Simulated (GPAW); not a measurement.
Records of electronic-structure calculations.

```
! title: How the form of the self-energy moves the gap of WSeS (2H monolayer (Janus))
! method: DFT, PBE, plane waves, PAW (and 3 further levels or steps)
! program: GPAW 26.7.0
! settings of one run: cutoff 450 eV, GPAW PAW setups 1.2.1 data release, 9×9×1 k-mesh, nbands 151
! cost: 4 runs, 4 min in all on 4 MPI ranks of Arm Neoverse V1, shared host (the runs of this entry)
! notes: The structure was relaxed with PBE. Limits: no spin-orbit coupling. Bands and cutoff are finite, so the gap is not at the basis limit. The miss can reach some tenths of an eV and take either sign; the mesh is an error of its own. The program warns of a poor linear fit in the extrapolation of some level, so the extrapolated values are rough.
! one-shot HSE06: 2.206 eV
! G0W0, extrapolated in the cutoff: 2.636 eV
! one-shot PBE0: 2.819 eV
! known limits: not at the basis limit; no spin-orbit coupling
CELL_PARAMETERS angstrom
3.25098 0.00000 0.00000
-1.62549 2.81543 0.00000
0.00000 0.00000 14.60000
ATOMIC_POSITIONS crystal
W 0.33333 0.66667 0.50401
S 0.66667 0.33333 0.60937
Se 0.66667 0.33333 0.38662
```

[Paths, hosts, dates, memory and timing lines, banners, echoed tables and standing remarks are left out of the program output.]

[Logs are printed without paths, hosts, clocks, repeated set-up lines and the standing remarks that a program may print on its own settings, such as how far it seeks lower states.]

[Runs of the session that timed out or met a known fault of the program may be left out.]

[Hosts, paths, dates, database ids (printed as entryN), source tags and the programs' standing remarks are cut or masked in the printed files.]
